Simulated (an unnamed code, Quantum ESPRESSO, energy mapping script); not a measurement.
# CrCuO2 in the delafossite structure: J from the energies of magnetic orders

Aim: the exchange couplings of CrCuO2 in the delafossite structure from the energies of a few collinear orders, and the ordering temperature that they give.

Method: LDA with U = 3.15 eV on Cr d, ortho-atomic projectors; plane waves, U on orthogonalised atomic orbitals unless named otherwise, collinear spin, no spin–orbit coupling, in Quantum ESPRESSO 7.5.

This is a report of a sequence of runs, with most program output left out.

**1. Starting point**

It takes space group R-3m (No. 166, trigonal). Conventional cell: a = 2.968 Å, b = 2.968 Å, c = 16.877 Å, α = 90.00°, β = 90.00°, γ = 120.00°. Nearest to Cu lie 2 O at 1.82 Å. Cr has 6 O at 1.98 Å nearest. Nearest to O lie 1 Cu at 1.82 Å and 3 Cr at 1.98 Å. delafossite prototype, lattice guessed from radii. Farther neighbours and most contacts between anions are not listed.

This cell was built for the study (delafossite prototype, lattice guessed from radii), not taken from an experiment; the compound need not form in this structure.

The cell was relaxed beforehand in the unnamed code under PBEsol with U = 3.68 eV on Cr d, ortho-atomic projectors, D3(BJ) dispersion, from parallel moments.

A Hubbard U penalises fractional filling of the shell. It raises the cost of virtual hops to the neighbours, so couplings that rest on such hops usually weaken. These runs use Quantum ESPRESSO.

**2. Order 1: parallel, cell A of 8 atoms**

Each cell gets its own parallel run on the same mesh, so that most of the mesh error cancels in the differences.

The potential files are GBRV's for LDA; pw.x takes the functional from them. The tables below number the atoms in the order of the source structure, while pw.in lists the atoms with a U first.

The input, pw.in:

```
&control
  calculation = 'scf'
  prefix = 'pw'
  outdir = './tmp/'
  pseudo_dir = './pseudo/'
  verbosity = 'low'
/
&system
  ibrav = 0
  nat = 8
  ntyp = 3
  ecutwfc = 45
  ecutrho = 360
  nbnd = 67
  occupations = 'smearing'
  smearing = 'fd'
  degauss = 0.00367493
  nspin = 2
  starting_magnetization(1) = 0.2143
/
&electrons
  conv_thr = 2.0e-08
  electron_maxstep = 120
  mixing_beta = 0.3
  mixing_mode = 'plain'
/
ATOMIC_SPECIES
  Cr 51.9961 Cr.upf
  Cu 63.5460 Cu.upf
  O 15.9990 O.upf
CELL_PARAMETERS angstrom
  -1.48403568 2.57042520 0.00000000
  -4.45210704 -2.57042520 0.00000000
  1.48403568 0.85680840 5.62551626
ATOMIC_POSITIONS crystal
  Cr 0.50000000 0.00000000 0.50000000
  Cr 0.00000000 0.50000000 0.50000000
  Cu 0.50000000 0.50000000 0.00000000
  Cu 0.00000000 0.00000000 0.00000000
  O 0.50000000 0.60767756 0.32303268
  O 0.00000000 0.10767756 0.32303268
  O 0.50000000 0.39232244 0.67696732
  O 0.00000000 0.89232244 0.67696732
K_POINTS automatic
  7 4 4 0 0 0
HUBBARD {ortho-atomic}
U Cr-3d 3.15
```

Command:

```bash
OMP_NUM_THREADS=1 mpirun -n 8 pw.x -nk 8 -in pw.in > pw.out
```

Wall time 56 s (8 MPI ranks of Arm Neoverse V2, shared host); peak memory 1.2 GiB.

Spin moment in the sphere by atom:

```
atom  spin moment in the sphere (μB)
 Cu1                           -0.01
 Cu2                           -0.01
 Cr3                            2.48
 Cr4                            2.48
  O5                           -0.02
  O6                           -0.02
  O7                           -0.02
  O8                           -0.02
```

The run ends ferromagnetic.

**3. Run 2 (compensated +−; cell A, 8 atoms)**

This order reverses 4 of the 6 neighbours at 2.97 Å and 4 of the 6 neighbours at 5.88 Å, counted for an average magnetic atom.

Edit pw.in of step 2 so:

```diff
@@ -10,6 +10,6 @@
   nat = 8
-  ntyp = 3
+  ntyp = 4
   ecutwfc = 45
   ecutrho = 360
-  nbnd = 67
+  nbnd = 64
   occupations = 'smearing'
@@ -19,2 +19,3 @@
   starting_magnetization(1) = 0.2143
+  starting_magnetization(2) = -0.2143
 /
@@ -27,3 +28,4 @@
 ATOMIC_SPECIES
-  Cr 51.9961 Cr.upf
+  Cr1 51.9961 Cr.upf
+  Cr2 51.9961 Cr.upf
   Cu 63.5460 Cu.upf
@@ -35,4 +37,4 @@
 ATOMIC_POSITIONS crystal
-  Cr 0.50000000 0.00000000 0.50000000
-  Cr 0.00000000 0.50000000 0.50000000
+  Cr1 0.50000000 0.00000000 0.50000000
+  Cr2 0.00000000 0.50000000 0.50000000
   Cu 0.50000000 0.50000000 0.00000000
@@ -46,2 +48,3 @@
 HUBBARD {ortho-atomic}
-U Cr-3d 3.15
+U Cr1-3d 3.15
+U Cr2-3d 3.15
```

The job ended after 55 s (8 MPI ranks; peak memory 1.2 GiB; 7.3 min of CPU time).

Spin moment in the sphere by atom:

```
atom  spin moment in the sphere (μB)
 Cu1                            0.01
 Cu2                           -0.01
 Cr3                            2.45
 Cr4                           -2.45
  O5                            0.01
  O6                           -0.01
  O7                            0.01
  O8                           -0.01
```

The run ends antiferromagnetic, 3.48 meV a magnetic atom above the parallel order of its cell.

**4. Parallel start in cell B (12 atoms)**

A new cell needs its own zero of energy.

The input, pw.in:

```
&control
  calculation = 'scf'
  prefix = 'pw'
  outdir = './tmp/'
  pseudo_dir = './pseudo/'
  verbosity = 'low'
/
&system
  ibrav = 0
  nat = 12
  ntyp = 3
  ecutwfc = 45
  ecutrho = 360
  nbnd = 99
  occupations = 'smearing'
  smearing = 'fd'
  degauss = 0.00367493
  nspin = 2
  starting_magnetization(1) = 0.2143
/
&electrons
  conv_thr = 3.0e-08
  electron_maxstep = 120
  mixing_beta = 0.3
  mixing_mode = 'plain'
/
ATOMIC_SPECIES
  Cr 51.9961 Cr.upf
  Cu 63.5460 Cu.upf
  O 15.9990 O.upf
CELL_PARAMETERS angstrom
  -2.96807136 0.00000000 0.00000000
  0.00000000 -3.42723360 -5.62551626
  1.48403568 -4.28404199 5.62551626
ATOMIC_POSITIONS crystal
  Cr 0.66666667 0.83333333 0.33333333
  Cr 0.00000000 0.50000000 0.00000000
  Cr 0.33333333 0.16666667 0.66666667
  Cu 0.33333333 0.66666667 0.66666667
  Cu 0.66666667 0.33333333 0.33333333
  Cu 0.00000000 0.00000000 0.00000000
  O 0.40511837 0.48720407 0.81023675
  O 0.73845171 0.15387073 0.47690341
  O 0.07178504 0.82053740 0.14357008
  O 0.92821496 0.17946260 0.85642992
  O 0.26154829 0.84612927 0.52309659
  O 0.59488163 0.51279593 0.18976325
K_POINTS automatic
  7 4 7 0 0 0
HUBBARD {ortho-atomic}
U Cr-3d 3.15
```

Elapsed: 4 min, on 8 MPI ranks; peak memory 2.2 GiB; 32 min of CPU time.

The run ends ferromagnetic. For each magnetic atom its energy differs from the parallel run of the first cell by -0.09 meV, an error that one common reference would have brought in.

**5. Order 4: uncompensated ++−, cell B of 12 atoms**

Reversing part of the moments probes the couplings between the two sets.

Edit pw.in of step 4 so:

```diff
@@ -10,6 +10,6 @@
   nat = 12
-  ntyp = 3
+  ntyp = 4
   ecutwfc = 45
   ecutrho = 360
-  nbnd = 99
+  nbnd = 95
   occupations = 'smearing'
@@ -19,2 +19,3 @@
   starting_magnetization(1) = 0.2143
+  starting_magnetization(2) = -0.2143
 /
@@ -27,3 +28,4 @@
 ATOMIC_SPECIES
-  Cr 51.9961 Cr.upf
+  Cr1 51.9961 Cr.upf
+  Cr2 51.9961 Cr.upf
   Cu 63.5460 Cu.upf
@@ -35,5 +37,5 @@
 ATOMIC_POSITIONS crystal
-  Cr 0.66666667 0.83333333 0.33333333
-  Cr 0.00000000 0.50000000 0.00000000
-  Cr 0.33333333 0.16666667 0.66666667
+  Cr1 0.66666667 0.83333333 0.33333333
+  Cr1 0.00000000 0.50000000 0.00000000
+  Cr2 0.33333333 0.16666667 0.66666667
   Cu 0.33333333 0.66666667 0.66666667
@@ -50,2 +52,3 @@
 HUBBARD {ortho-atomic}
-U Cr-3d 3.15
+U Cr1-3d 3.15
+U Cr2-3d 3.15
```

Run time: 4 min. Hardware: 8 MPI ranks; peak memory 2.2 GiB.

The run was stopped unfinished when the time set aside for it ran out, so what it printed is not taken as a result.

**6. Parallel start in cell C (8 atoms)**

The parallel order again, as the reference for this cell.

The input, pw.in:

```
&control
  calculation = 'scf'
  prefix = 'pw'
  outdir = './tmp/'
  pseudo_dir = './pseudo/'
  verbosity = 'low'
/
&system
  ibrav = 0
  nat = 8
  ntyp = 3
  ecutwfc = 45
  ecutrho = 360
  nbnd = 67
  occupations = 'smearing'
  smearing = 'fd'
  degauss = 0.00367493
  nspin = 2
  starting_magnetization(1) = 0.2143
/
&electrons
  conv_thr = 2.0e-08
  electron_maxstep = 120
  mixing_beta = 0.3
  mixing_mode = 'plain'
/
ATOMIC_SPECIES
  Cr 51.9961 Cr.upf
  Cu 63.5460 Cu.upf
  O 15.9990 O.upf
CELL_PARAMETERS angstrom
  1.48403568 -2.57042520 0.00000000
  2.96807136 0.00000000 0.00000000
  1.48403568 -0.85680840 11.25103253
ATOMIC_POSITIONS crystal
  Cr 0.75000000 0.75000000 0.75000000
  Cr 0.25000000 0.25000000 0.25000000
  Cu 0.00000000 0.00000000 0.00000000
  Cu 0.50000000 0.50000000 0.50000000
  O 0.94616122 0.94616122 0.16151634
  O 0.44616122 0.44616122 0.66151634
  O 0.55383878 0.55383878 0.33848366
  O 0.05383878 0.05383878 0.83848366
K_POINTS automatic
  8 8 8 0 0 0
HUBBARD {ortho-atomic}
U Cr-3d 3.15
```

Run time: 1.8 min. Hardware: 8 MPI ranks; peak memory 1.4 GiB.

The run ends ferromagnetic. For each magnetic atom its energy differs from the parallel run of the first cell by -0.05 meV, an error that one common reference would have brought in.

**7. Order 6: compensated +−, cell C of 8 atoms**

This order reverses 0 of the 6 neighbours at 2.97 Å and 6 of the 6 neighbours at 5.88 Å, counted for an average magnetic atom.

Edit pw.in of step 6 so:

```diff
@@ -10,6 +10,6 @@
   nat = 8
-  ntyp = 3
+  ntyp = 4
   ecutwfc = 45
   ecutrho = 360
-  nbnd = 67
+  nbnd = 64
   occupations = 'smearing'
@@ -19,2 +19,3 @@
   starting_magnetization(1) = 0.2143
+  starting_magnetization(2) = -0.2143
 /
@@ -27,3 +28,4 @@
 ATOMIC_SPECIES
-  Cr 51.9961 Cr.upf
+  Cr1 51.9961 Cr.upf
+  Cr2 51.9961 Cr.upf
   Cu 63.5460 Cu.upf
@@ -35,4 +37,4 @@
 ATOMIC_POSITIONS crystal
-  Cr 0.75000000 0.75000000 0.75000000
-  Cr 0.25000000 0.25000000 0.25000000
+  Cr1 0.75000000 0.75000000 0.75000000
+  Cr2 0.25000000 0.25000000 0.25000000
   Cu 0.00000000 0.00000000 0.00000000
@@ -46,2 +48,3 @@
 HUBBARD {ortho-atomic}
-U Cr-3d 3.15
+U Cr1-3d 3.15
+U Cr2-3d 3.15
```

Wall time 94 s (8 MPI ranks); peak memory 1.4 GiB; 13 min of CPU time.

The run ends antiferromagnetic, 1.61 meV a magnetic atom below the parallel order of its cell.

**8. Order 7: parallel, cell D of 8 atoms**

This run holds the same structure in another cell (b 2.968 → 5.141 Å, c 11.381 → 5.881 Å, α 82.5 → 98.4°, β 82.5 → 104.6°, γ 60.0 → 90.0°).

The input, pw.in:

```
&control
  calculation = 'scf'
  prefix = 'pw'
  outdir = './tmp/'
  pseudo_dir = './pseudo/'
  verbosity = 'low'
/
&system
  ibrav = 0
  nat = 8
  ntyp = 3
  ecutwfc = 45
  ecutrho = 360
  nbnd = 67
  occupations = 'smearing'
  smearing = 'fd'
  degauss = 0.00367493
  nspin = 2
  starting_magnetization(1) = 0.2143
/
&electrons
  conv_thr = 2.0e-08
  electron_maxstep = 120
  mixing_beta = 0.3
  mixing_mode = 'plain'
/
ATOMIC_SPECIES
  Cr 51.9961 Cr.upf
  Cu 63.5460 Cu.upf
  O 15.9990 O.upf
CELL_PARAMETERS angstrom
  -2.96807136 0.00000000 0.00000000
  0.00000000 5.14085039 0.00000000
  1.48403568 -0.85680840 -5.62551626
ATOMIC_POSITIONS crystal
  Cr 0.25000000 0.75000000 0.50000000
  Cr 0.75000000 0.25000000 0.50000000
  Cu 0.00000000 0.00000000 0.00000000
  Cu 0.50000000 0.50000000 0.00000000
  O 0.83848366 0.94616122 0.67696732
  O 0.33848366 0.44616122 0.67696732
  O 0.66151634 0.55383878 0.32303268
  O 0.16151634 0.05383878 0.32303268
K_POINTS automatic
  7 4 7 0 0 0
HUBBARD {ortho-atomic}
U Cr-3d 3.15
```

The job ended after 81 s (8 MPI ranks; peak memory 1.4 GiB).

The run ends ferromagnetic. For each magnetic atom its energy differs from the parallel run of the first cell by -0.06 meV, an error that one common reference would have brought in.

**9. Order 8: compensated +−, cell D of 8 atoms**

This order reverses 4 of the 6 neighbours at 2.97 Å and 2 of the 6 neighbours at 5.88 Å, counted for an average magnetic atom.

Edit pw.in of step 8 so:

```diff
@@ -10,6 +10,6 @@
   nat = 8
-  ntyp = 3
+  ntyp = 4
   ecutwfc = 45
   ecutrho = 360
-  nbnd = 67
+  nbnd = 64
   occupations = 'smearing'
@@ -19,2 +19,3 @@
   starting_magnetization(1) = 0.2143
+  starting_magnetization(2) = -0.2143
 /
@@ -27,3 +28,4 @@
 ATOMIC_SPECIES
-  Cr 51.9961 Cr.upf
+  Cr1 51.9961 Cr.upf
+  Cr2 51.9961 Cr.upf
   Cu 63.5460 Cu.upf
@@ -35,4 +37,4 @@
 ATOMIC_POSITIONS crystal
-  Cr 0.25000000 0.75000000 0.50000000
-  Cr 0.75000000 0.25000000 0.50000000
+  Cr1 0.25000000 0.75000000 0.50000000
+  Cr2 0.75000000 0.25000000 0.50000000
   Cu 0.00000000 0.00000000 0.00000000
@@ -46,2 +48,3 @@
 HUBBARD {ortho-atomic}
-U Cr-3d 3.15
+U Cr1-3d 3.15
+U Cr2-3d 3.15
```

Wall time 80 s (8 MPI ranks); peak memory 1.4 GiB; 11 min of CPU time.

The run ends antiferromagnetic, 3.29 meV a magnetic atom above the parallel order of its cell.

**10. Mapping onto a Heisenberg model**

Each energy difference is a sum of couplings weighted by the pairs that the order reverses. A few near shells are fitted to the differences by least squares. Energies are those extrapolated to zero occupation width, not the free energies F.

Energies from the parallel order of the same cell:

```
                   order  atoms  energy (meV a magnetic atom)  moments (μB)  moments kept as typed  opposed neighbours at 2.97, 5.88 Å
      parallel in cell A      8                          0.00          2.48                    yes                                0, 0
compensated +− in cell A      8                          3.48          2.45                    yes                                4, 4
      parallel in cell B     12                          0.00          2.48                    yes                                0, 0
      parallel in cell C      8                          0.00          2.48                    yes                                0, 0
compensated +− in cell C      8                         -1.61          2.48                    yes                                0, 6
      parallel in cell D      8                          0.00          2.48                    yes                                0, 0
compensated +− in cell D      8                          3.29          2.45                    yes                                4, 2
```

Couplings from the energies, with E = −Σ J e·e over ordered pairs:

```
 pair  distance (Å)  neighbours  J (meV)
Cr–Cr          2.97           6    0.516
Cr–Cr          5.88           6   -0.125
```

These orders cannot tell some unfitted shells from fitted ones: the value at 2.97 Å holds J(2.97) + J(5.14) + 2 J(7.85) and the value at 5.88 Å holds J(5.88) + 2 J(7.23); other unfitted shells add to the values wholly or in part. No temperature is drawn.

Adding the shell at 6.59 Å gives 0.52, -0.089 and -0.046 meV, an exact solve that tests nothing.

The script's first fit took in one more shell; these couplings were computed anew from the same energies.

Limits of this fit: 1 of the orders did not finish or lost their signs.

**11. Against another level**

The first set of orders, under PBE+U (3.15 eV), QE, GBRV, took 2.1 h of CPU time summed over its finished orders (seed run apart), these 1.6 h.

The two sets resolve different shells, so couplings and temperatures are not set side by side. The lowest order is compensated +− in cell C here and compensated +− in cell D in the first set.

**12. Outcome**

```
lowest order tried                                              : compensated +− in cell C
largest fitted value (a combination of shells), Cr–Cr at 2.97 Å : 0.516 meV
```

In words: Of the orders tried, CrCuO2 in the delafossite structure prefers the order “compensated +− in cell C” under LDA+U (3.15 eV), QE, GBRV, with 0 of 6 neighbours at 2.97 Å and 6 of 6 neighbours at 5.88 Å opposed. Orders that were not tried, spirals among them, may lie lower. The largest fitted value is 0.52 meV, at 2.97 Å. It is a combination of shells that these orders cannot split, so neither its size nor its sign can be laid on that pair alone. The orders also reverse pairs at 5.14 and 6.59 Å, which are not fitted, so the fitted values hold their part too. No fitted order reverses the pairs at 5.94 Å, so their coupling is unknown and is set to zero in the model. With 3 differences for 2 couplings the fit misses by 0.35 meV at most, which is not small: farther shells, terms beyond the Heisenberg form or the mesh can cause that. Taking in the shell at 6.59 Å as well gives 0.52, -0.089 and -0.046 meV. The shorter fit, which has an equation to spare, is the one used. In the fitted orders moments change by up to 1.2 % against the parallel run of the same cell, so their size stays put. With a near shell that the orders cannot separate, no temperature is given. The cell was built from a prototype and relaxed; a distortion that needs a larger cell, or another structure that the compound may prefer, is not captured.

[Logs and program files are shortened in this print: banners, set-up blocks, solver, clock and traceback lines can be left out without a mark of their own.]

[Logs are printed without paths, hosts, clocks, repeated set-up lines and the standing remarks that a program may print on its own settings, such as how far it seeks lower states.]

[Hosts, paths, dates, database ids (printed as entryN), source tags and the programs' standing remarks are cut or masked in the printed files.]

[Where a cell is said to come from a database of computed structures, the database is the Materials Project.]
